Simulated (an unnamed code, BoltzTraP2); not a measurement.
**Carriers in Ba2SO (invented, alpha-NaFeO2 type)**

Wanted: the gap, valleys, effective masses and constant-relaxation-time transport of Ba2SO (invented, alpha-NaFeO2 type).

Main program and level: unnamed code; DFT PBE, scalar-relativistic, plane waves, PAW.

This is a report of a sequence of runs, with most program output left out.

**1. Starting point**

Symmetry: R-3m, No. 166, trigonal system. Conventional cell: a = 4.200 Å, b = 4.200 Å, c = 20.577 Å, α = 90.00°, β = 90.00°, γ = 120.00°. Nearest to O lie 6 Ba at 2.97 Å. S has 6 Ba at 2.97 Å nearest. Ba has 3 O at 2.97 Å and 3 S at 2.97 Å nearest. Farther neighbours and most contacts between anions are not listed.

**2. A first look on a coarse mesh**

A cheap first run: it tells metal from semiconductor and sets the mesh and the occupations of what follows.

input.yaml reads:

```yaml
crystal:
  lattice:
    - [2.100107, 1.212497, 6.858921]
    - [-2.100107, 1.212497, 6.858921]
    - [0.0, -2.424995, 6.858921]
  atoms:
    - { symbol: O, position: [1.0, 0.0, 0.0] }
    - { symbol: S, position: [0.5, 0.5, 0.5] }
    - { symbol: Ba, position: [0.25, 0.25, 0.25] }
    - { symbol: Ba, position: [0.75, 0.75, 0.75] }
kpoints:
  mp_grid: { grid: [6, 6, 6] }
hamiltonian:
  xc: pbe
scf:
  occupations: { method: gaussian, width: 0.1 }
output:
  forces: true
  stress: true
  eigenvalues: true
```

On the command line:

```
> dft run input.yaml --threads 2 --pin off --max-ram 5120MiB --backend cpu --events-out ev --progress --plain --runs-dir out
```

Wall time 0.78 s (2 threads of AMD EPYC 9R45, shared host); peak memory 0.45 GiB; 1.4 s of CPU time.

This step gave:

```yaml
free_energy: -13374.5287 eV
pressure: 4.176 GPa
energy_per_atom: -3343.6322 eV
volume_per_atom: 26.20 Å³
vbm_k: 0, -0.5, -0.5
cbm_k: 0, -0.5, -0.5
gap_on_the_ground_state_mesh: 1.722 eV
direct_gap_on_the_ground_state_mesh: 1.722 eV
```

Force by atom:

| atom | x (eV/Å) | y (eV/Å) | z (eV/Å) | size |
| --- | --- | --- | --- | --- |
| O1 | 0.00 | 0.00 | 0.00 | 0.00 |
| S2 | 0.00 | 0.00 | 0.00 | 0.00 |
| Ba3 | 0.00 | 0.00 | 2.47 | 2.47 |
| Ba4 | 0.00 | 0.00 | -2.47 | 2.47 |

The cell starts compressed (4.2 GPa), and the mesh shows a gap of 1.72 eV.

**3. Rough relaxation**

The start is far from rest, so a rough relaxation on the coarse mesh comes first.

Edit input.yaml of step 2 so:

```diff
@@ -20 +20,6 @@
   eigenvalues: true
+relax:
+  adjacent_minimum: "off"
+  f_tol: 0.05
+  max_steps: 80
+  cell: { stress_tol: 0.5 }
```

Elapsed: 3.1 s, on 2 threads; peak memory 0.48 GiB.

Step by step:

| step | energy less that of the first step (eV) | largest force component (eV/Å) | pressure (GPa) | volume (Å³) |
| --- | --- | --- | --- | --- |
| 1 | 0.0000 | 2.4737 | 4.18 | 104.79 |
| 2 | -0.5543 | 0.2166 | 0.29 | 107.26 |
| 3 | -0.5611 | 0.0283 | 0.00 | 107.48 |
| 4* | -0.5636 | 0.0282 | 0.04 | 107.48 |

Relaxation steps marked * repeat the geometry before them on a plane-wave basis chosen anew for their cell, so energy and pressure can jump there.

Forces are held to the 12 operations that the run works with; a distortion that breaks them can't arise in this run.

| conventional cell, symmetrised | before | after | change |
| --- | --- | --- | --- |
| a (Å) | 4.200 | 4.211 | +0.3 % |
| b (Å) | 4.200 | 4.211 | +0.3 % |
| c (Å) | 20.577 | 21.000 | +2.1 % |
| volume (Å³/atom) | 26.20 | 26.87 | +2.6 % |

The atoms that moved most (Å, as changes of fractional coordinates times the final cell):

| atom | dx | dy | dz | length |
| --- | --- | --- | --- | --- |
| Ba4 | 0.000 | 0.000 | -0.223 | 0.223 |
| Ba3 | 0.000 | 0.000 | 0.223 | 0.223 |

Final coordinates:

```xyz
4
Lattice="2.1054 1.2155 6.9999 -2.1054 1.2155 6.9999 0.0000 -2.4311 6.9999" Properties=species:S:1:pos:R:3 pbc="T T T"
O     2.1054    1.2155    6.9999
S     0.0000    0.0000   10.4999
Ba    0.0000    0.0000    5.4726
Ba    0.0000    0.0000   15.5273
```

This step gave:

```yaml
free_energy: -13375.0923 eV
pressure: 0.03916 GPa
energy_per_atom: -3343.7731 eV
volume_per_atom: 26.87 Å³
vbm_k: 0, 0, 0
gap_on_the_ground_state_mesh: 2.105 eV
direct_gap_on_the_ground_state_mesh: 2.187 eV
```

The relaxation ends with a largest force component of 0.028 eV/Å and a pressure of 0.04 GPa.

**4. Relaxing the structure**

Band edges move by tens of meV for each per cent of volume, so cell and ions are relaxed before anything is read from the bands.

input.yaml reads:

```yaml
crystal:
  lattice:
    - [2.1053604283, 1.2155302399, 6.9999478959]
    - [-2.1053604283, 1.2155302399, 6.9999478959]
    - [0.0, -2.4310609901, 6.9999478073]
  atoms:
    - { symbol: O, position: [1.0, 0.0, 0.0] }
    - { symbol: S, position: [0.5, 0.5, 0.5] }
    - { symbol: Ba, position: [0.2605999778, 0.2605999778, 0.2605999778] }
    - { symbol: Ba, position: [0.7394000222, 0.7394000222, 0.7394000222] }
kpoints:
  mp_grid: { grid: [9, 9, 9] }
hamiltonian:
  xc: pbe
scf:
  occupations: { method: gaussian, width: 0.02 }
output:
  forces: true
  stress: true
  eigenvalues: true
  write_density: true
  write_potential: true
  elf: true
  volumetric_format: npy
relax:
  adjacent_minimum: "off"
  f_tol: 0.005
  max_steps: 80
  cell: { stress_tol: 0.05 }
```

Elapsed: 8.3 s, on 2 threads; peak memory 0.57 GiB; 16 s of CPU time.

Step by step:

| step | energy less that of the first step (eV) | largest force component (eV/Å) | pressure (GPa) | volume (Å³) |
| --- | --- | --- | --- | --- |
| 1 | 0.0000 | 0.0281 | 0.04 | 107.48 |
| 2 | 0.0012 | 0.1001 | -0.07 | 107.88 |
| 3 | -0.0001 | 0.0019 | 0.00 | 107.59 |
| 4* | -0.0002 | 0.0019 | 0.01 | 107.59 |

Relaxation steps marked * repeat the geometry before them on a plane-wave basis chosen anew for their cell, so energy and pressure can jump there. Relaxation step 2 was tried and not accepted.

Forces are held to the 12 operations that the run works with; a distortion that breaks them can't arise in this run.

| conventional cell, symmetrised | before | after | change |
| --- | --- | --- | --- |
| a (Å) | 4.211 | 4.216 | +0.1 % |
| b (Å) | 4.211 | 4.216 | +0.1 % |
| c (Å) | 21.000 | 20.967 | -0.2 % |
| volume (Å³/atom) | 26.87 | 26.90 | +0.1 % |

Final coordinates:

```xyz
4
Lattice="2.1080 1.2171 6.9890 -2.1080 1.2171 6.9890 0.0000 -2.4342 6.9890" Properties=species:S:1:pos:R:3 pbc="T T T"
O     2.1080    1.2171    6.9890
S     0.0000    0.0000   10.4836
Ba    0.0000    0.0000    5.4617
Ba    0.0000    0.0000   15.5054
```

Numbers from this step:

```yaml
free_energy: -13375.0927 eV
pressure: 0.006266 GPa
energy_per_atom: -3343.7732 eV
volume_per_atom: 26.90 Å³
cbm_k: 0.1111, -0.4444, -0.4444
gap_on_the_ground_state_mesh: 2.155 eV
direct_gap_on_the_ground_state_mesh: 2.238 eV
```

Electrostatic potential energy in the ac plane of the conventional cell at fractional y = 0.000, with atoms of O and S and Ba within 0.2 Å of it. With pseudopotentials it is smooth inside the atoms' cores, unlike the true potential.

Values in eV, 24 rows by 14 columns, each cell a mean:
```
-14  -7   7  11  10   8   7   6   7   9  11  11   1 -12
 12  11  11   9   7   4   1   1   2   5   8  10  11  11
 11  11  10  10   8   7   6   6   6   8   9  10  11  11
 11  11  11  11  11  11  10  10  10  11  11  11  11  11
  4   5   7   9  10  11  11  11  11  11  10   8   6   4
-27 -25 -17  -5   5   8  10  10  10   7   1 -11 -21 -26
-31 -30 -24 -10   3   8  10  10   9   6  -2 -17 -28 -31
 -6  -3   2   6   9  11  11  11  11  10   8   4  -1  -5
  9   9   9   9   9   9   9   9   9   9   9   9   9   9
 10  10   9   8   6   4   2   1   3   5   7   9  10  10
  7   8   9   9   8   7   6   5   6   8   9  10   9   7
-22 -23 -11   5  10  11  11  11  11  11   9  -1 -18 -23
-19 -18  -5   7  10  11  10  10  10  11   9   2 -12 -19
 10  10  10   9   8   6   4   4   5   7   8  10  10  10
 10  10   9   8   7   5   3   2   4   6   7   9   9  10
  8   8   9   9  10  10  10  10  10  10   9   9   8   8
-12  -9  -3   4   8  10  11  11  11   9   6   1  -6 -11
-31 -31 -26 -12   2   7  10  10   9   6  -3 -19 -29 -31
-22 -19 -11  -1   6   9  10  11  10   8   3  -6 -16 -21
  7   8   9  10  11  11  11  10  11  11  11  10   8   7
 11  11  11  11  11  10  10   9  10  11  11  11  11  11
 11  11  10   9   8   6   5   4   5   7   8  10  10  11
 12  11  11   9   7   4   2   1   3   6   8  10  11  12
-22 -15   4  11  11   9   8   7   8  10  11  10  -5 -20
```
Columns run along a (4.2 Å; values clipped at the 3rd and 97th percentile), rows up along c (21.0 Å), edges of the conventional cell, whose origin can differ from the input's. Atoms in or near the plane, at fractional coordinates: O at (0.00, 0.00), S at (0.00, 0.50), Ba at (0.00, 0.26), Ba at (0.00, 0.74).

ELF in the ac plane of the conventional cell at fractional y = 0.000, with atoms of O and S and Ba within 0.2 Å of it. It is the smooth field of the valence electrons, not physical close to the nuclei.

Ten even steps from '_' (0.02) to '@' (0.84), each cell a mean:
```
%%%%##==::..........--**%%%%
--::..__..==****++::____::--
________..::::::::..________
____..::++**####**++==::____
----....--**##%%##++::..::--
**%%@@##--..........++%%%%**
--++@@@@==..______::##@@%%==
##**==::..::----::....--++##
__________..........________
..______..--++++==::..____..
%%##**--....::--::..::==##%%
==##@@@@##--____..++%%@@%%++
**%%@@%%**::____..==##@@@@##
##**==::..::====--....--++##
________..--======::________
__________..::::....________
%%%%**--....----::..::++##%%
..==@@@@++..______::##@@##::
##%%%%++::..::--::..--##%%%%
::....::==##%%%%%%**--......
______::==++++++++==--..____
________..::------..________
++==::....--****++::....--==
##%%%%**::________..==##@@%%
```
Columns run along a (4.2 Å), rows up along c (21.0 Å), edges of the conventional cell, whose origin can differ from the input's. Atoms in or near the plane, at fractional coordinates: O at (0.00, 0.00), S at (0.00, 0.50), Ba at (0.00, 0.26), Ba at (0.00, 0.74).

Valence density in the ac plane of the conventional cell at fractional y = 0.000, with atoms of O and S and Ba within 0.2 Å of it. It is the smooth field of the valence electrons, not physical close to the nuclei.

Ten steps, logarithmic in the rise over the least value, from '0' (0.0 e/Å³) to '9' (4.5 e/Å³), each cell a mean:
```
98632222223478
22112344322112
00012233321000
00012333322100
33222233322223
67653111124666
67763111124676
55422222222345
00011233221000
00012344321100
44322222222334
56653211124566
66643211124566
33222233322233
00012334321000
00011223221000
65532222222456
56764110125676
66643211123566
22122333322112
00012333321100
00012333321000
33222334322223
98642111123579
```
Columns run along a (4.2 Å), rows up along c (21.0 Å), edges of the conventional cell, whose origin can differ from the input's. Atoms in or near the plane, at fractional coordinates: O at (0.00, 0.00), S at (0.00, 0.50), Ba at (0.00, 0.26), Ba at (0.00, 0.74).

**5. Tight relaxation**

The runs that follow take small differences, which need a base closer to rest than an ordinary relaxation gives.

input.yaml reads:

```yaml
crystal:
  lattice:
    - [2.1080402777, 1.217077452, 6.9890499557]
    - [-2.1080402777, 1.217077452, 6.9890499557]
    - [0.0, -2.4341554134, 6.989049867]
  atoms:
    - { symbol: O, position: [1.0, 0.0, 0.0] }
    - { symbol: S, position: [0.5, 0.5, 0.5] }
    - { symbol: Ba, position: [0.260489824, 0.260489824, 0.260489824] }
    - { symbol: Ba, position: [0.739510176, 0.739510176, 0.739510176] }
kpoints:
  mp_grid: { grid: [9, 9, 9] }
hamiltonian:
  xc: pbe
scf:
  occupations: { method: fixed }
output:
  forces: true
  stress: true
  eigenvalues: true
relax:
  adjacent_minimum: "off"
  f_tol: 0.001
  max_steps: 60
  cell: { stress_tol: 0.01 }
```

Elapsed: 7.2 s, on 2 threads; peak memory 0.56 GiB; 14 s of CPU time.

Little changed from the start: no atom moved by 0.005 Å and no cell edge by 0.1 %.

This step gave:

| Property | Result |
| --- | --- |
| pressure | 0.001301 GPa |
| gap on the ground-state mesh | 2.156 eV |

**6. Bands over the whole zone**

Transport needs the bands over the whole zone. They are solved at fixed density on 18×18×18 points, with empty bands.

input.yaml reads:

```yaml
crystal:
  lattice:
    - [2.1083248227, 1.2172417341, 6.9879988833]
    - [-2.1083248227, 1.2172417341, 6.9879988833]
    - [0.0, -2.4344839776, 6.9879987946]
  atoms:
    - { symbol: O, position: [1.0, 0.0, 0.0] }
    - { symbol: S, position: [0.5, 0.5, 0.5] }
    - { symbol: Ba, position: [0.2604839809, 0.2604839809, 0.2604839809] }
    - { symbol: Ba, position: [0.7395160191, 0.7395160191, 0.7395160191] }
kpoints:
  mp_grid: { grid: [9, 9, 9] }
  band_path:
    path:
      - [[0.0, 0.0, 0.0], [0.5, 0.5, 0.5], [0.81310515, 0.18689485, 0.5]]
      - [[0.5, -0.18689485, 0.18689485], [0.5, 0.0, 0.0], [0.0, 0.0, 0.0], [0.34344742, -0.34344742, 0.0]]
      - [[0.65655258, 0.0, 0.34344742], [0.5, 0.0, 0.5], [0.0, 0.0, 0.0]]
    npoints: 8
hamiltonian:
  xc: pbe
scf:
  occupations: { method: gaussian, width: 0.01 }
  n_extra_bands: 10
output:
  eigenvalues: true
  boltztrap: { nscf_kmesh: [18, 18, 18] }
checkpoint:
  read: start.run
  write: ck
  compress: false
  write_wavefunctions: false
  write_every: 100000
```

Wall time 9.5 s (2 threads); peak memory 0.98 GiB; 19 s of CPU time.

The electronic bands at the labelled points (eV, zero at the Fermi level of the run; v1 is the highest filled band, c1 the lowest empty one):

| point | v4 | v3 | v2 | v1 | c1 | c2 | c3 | c4 |
| --- | --- | --- | --- | --- | --- | --- | --- | --- |
| Γ | -2.25 | -1.29 | -1.08 | -1.08 | 2.34 | 3.15 | 3.15 | 3.15 |
| halfway | -2.16 | -1.65 | -1.22 | -1.22 | 2.50 | 3.17 | 3.37 | 3.37 |
| T | -2.04 | -2.04 | -1.39 | -1.39 | 2.34 | 3.84 | 3.84 | 4.01 |
| halfway | -1.96 | -1.65 | -1.49 | -1.40 | 2.00 | 2.57 | 3.87 | 4.48 |
| H2 | -1.97 | -1.72 | -1.58 | -1.53 | 2.71 | 3.20 | 3.79 | 4.69 |
| jump to H0 | -1.97 | -1.72 | -1.58 | -1.53 | 2.71 | 3.20 | 3.79 | 4.69 |
| halfway | -2.10 | -1.65 | -1.49 | -1.44 | 2.67 | 2.95 | 3.85 | 4.37 |
| L | -2.00 | -1.85 | -1.62 | -1.53 | 2.23 | 2.41 | 4.18 | 5.08 |
| halfway | -2.04 | -1.61 | -1.56 | -1.32 | 2.36 | 3.21 | 3.66 | 4.24 |
| Γ | -2.25 | -1.29 | -1.08 | -1.08 | 2.34 | 3.15 | 3.15 | 3.15 |
| halfway | -1.91 | -1.64 | -1.62 | -1.35 | 2.75 | 3.17 | 3.50 | 3.85 |
| S0 | -1.99 | -1.68 | -1.67 | -1.42 | 2.75 | 3.40 | 3.60 | 4.57 |
| jump to S2 | -1.99 | -1.68 | -1.67 | -1.42 | 2.75 | 3.40 | 3.60 | 4.57 |
| halfway | -2.04 | -1.55 | -1.48 | -1.36 | 1.58 | 3.91 | 4.20 | 5.08 |
| F | -2.20 | -1.33 | -1.26 | -1.15 | 1.04 | 4.07 | 4.62 | 5.12 |
| halfway | -1.94 | -1.83 | -1.78 | -1.48 | 2.30 | 3.18 | 3.94 | 4.05 |
| Γ | -2.25 | -1.29 | -1.08 | -1.08 | 2.34 | 3.15 | 3.15 | 3.15 |

On this path the gap is indirect, 2.12 eV, with the valence top at Γ and the conduction bottom at F. The least direct gap is 2.19 eV.

**7. Effective masses**

The curvature is taken from levels at small steps around each extremum, in 13 directions and at two step lengths.

input.yaml, the sections that differ from step 6:

```yaml
kpoints:
  mp_grid: { grid: [9, 9, 9] }
output:
  eigenvalues: true
  eigenstates:
    kpoints:
      - [0.0, -0.5, -0.5]
      - [0.002684403, -0.502684403, -0.5]
      - [0.00154984, -0.49845016, -0.503099681]
      - [0.008897397, -0.491102603, -0.491102604]
      - [0.002994062, -0.500802257, -0.502191806]
      - [0.000802257, -0.502994062, -0.497808194]
      - [0.008189569, -0.49560675, -0.493708591]
      - [-0.00439325, -0.508189569, -0.506291409]
      [... 151 more points cut here ...]
# crystal, hamiltonian, scf, checkpoint: as in step 6
```

Run time: 4.3 s. Hardware: 2 threads; peak memory 0.53 GiB.

Numbers from this step:

| Property | Result |
| --- | --- |
| gap | 2.118 eV |
| least direct gap at the extrema | 2.194 eV |

Principal masses from central differences at 0.008 and 0.03 1/Å; none where several bands meet, where no mass tensor could be fitted or where the gap at the point is too small for a parabola. Band extrema:

| band | point | k1 | k2 | k3 | valleys in the zone | degeneracy | E - E_VBM (eV) | direct gap there (eV) | m1 (m_e) | m2 (m_e) | m3 (m_e) | DOS mass of one valley (m_e) | conductivity mass (m_e) | non-parabolicity (1/eV) |
| --- | --- | --- | --- | --- | --- | --- | --- | --- | --- | --- | --- | --- | --- | --- |
| conduction | F | 0 | -0.5 | -0.5 | 3 | 1 | 2.118 | 2.194 | 0.345 | 0.39 | 1.36 | 0.568 | 0.484 | - |
| valence | Γ | 0 | 0 | 0 | 1 | 2 | 0 | 3.419 | - | - | - | - | - | - |
| valence | F | 0 | -0.5 | -0.5 | 3 | 1 | -0.0763 | 2.194 | 0.432 | 0.917 | 7.87 | 1.46 | 0.849 | - |

Cartesian directions of the cell. Directional masses, by row:

| band | point | branch from the edge | offset from the edge (eV) | m along 100 (m_e) | m along 010 (m_e) | m along 001 (m_e) | m along 110 (m_e) | m along 101 (m_e) | m along 011 (m_e) | m along 111 (m_e) |
| --- | --- | --- | --- | --- | --- | --- | --- | --- | --- | --- |
| conduction | F | 1 | 0 | 0.572 | 0.397 | 0.518 | 0.682 | 0.919 | 0.558 | 1.2 |
| valence | Γ | 1 | 0 | 1.58 | 1.56 | 1.16 | 1.57 | 1.77 | 0.814 | 2.9 |
| valence | Γ | 2 | 0 | 0.361 | 0.361 | 1.16 | 0.361 | 0.5 | 0.764 | 0.4 |
| valence | F | 1 | 0 | 1.11 | 0.54 | 1.26 | 1.8 | 2.18 | 0.915 | 4.45 |
| valence | F | 2 | 0.111 | 0.977 | 0.98 | 0.838 | 0.985 | 2 | 1.3 | 2.34 |

Band alignment, in eV, zero at the valence-band maximum:

|  | energy (eV) |
| --- | --- |
| conduction F | 2.12 |
| valence Γ | 0.00 |
| valence Γ | 0.00 |
| valence F | -0.08 |
| valence F | -0.19 |

The refined gap is 2.118 eV, 38 meV under the value on the ground-state mesh, which misses an extremum. Spin–orbit coupling is left out, and with these heavy atoms it can move the edges and change the masses.

(Part 1 of 2 ends here.)

[Launcher and loader lines and one remark on files are left out of these logs.]

[Logs are printed without paths, hosts, clocks, repeated set-up lines and the standing remarks that a program may print on its own settings, such as how far it seeks lower states.]

[Hosts, paths, dates, database ids (printed as entryN), source tags and the programs' standing remarks are cut or masked in the printed files.]
